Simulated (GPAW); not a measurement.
# Calculated records

```json
{"subject": "WSi2P4 monolayer: simulated STM images", "lattice_ang": [[3.4639, -0.0, 0.0], [-1.7319, 2.9998, 0.0], [0.0, 0.0, 23.4646]], "atoms": [["P", 1.0, 1.0, 0.2983], ["Si", 0.3333, 0.6667, 0.3425], ["P", 0.3333, 0.6667, 0.439], ["W", 0.0, 0.0, 0.5], ["P", 0.3333, 0.6667, 0.561], ["Si", 0.3333, 0.6667, 0.6575], ["P", 0.0, 1.0, 0.7017]], "method": "GPAW, PAW setups; slab in vacuum (and 1 further level or step)", "program": "GPAW 26.7.0", "settings_of_one_run": "mode pw, cutoff 400 eV, PBE, k mesh (9, 9), fermi-dirac smearing, smearing width 0.05 eV, nbands 200, dipole on, probe 4.8 Å, height 4 Å, vac 7 Å, STM (-1, 1) V", "cost": "2 runs, 22 min in all on 1 thread of Arm Neoverse V1, shared host (the runs of this entry)", "notes": "The images are of Tersoff-Hamann type: an s-wave tip, no tip-sample forces, heights closer than in a microscope. The layer’s cell and atoms come from the relaxation; spin-orbit coupling and temperature are left out.", "results": {"work_function_upper_and_lower_face_fermi_level_placed_in_the_gap_by_the_smearing": "4.820 and 4.830 eV", "ionisation_energy_from_the_upper_face_highest_filled_level_on_the_mesh": "5.25 eV", "electron_affinity_from_the_upper_face_lowest_empty_kohn_sham_level_on_the_mesh": "4.39 eV", "dipole_along_the_normal": "6.3e-4 e Å", "corrugation_at_minus_1_v": "0.0781 Å", "corrugation_at_1_v": "0.0403 Å"}}
```

[Logs are printed without paths, hosts, clocks, repeated set-up lines and the standing remarks that a program may print on its own settings, such as how far it seeks lower states.]

[Hosts, paths, dates, database ids (printed as entryN), source tags and the programs' standing remarks are cut or masked in the printed files.]
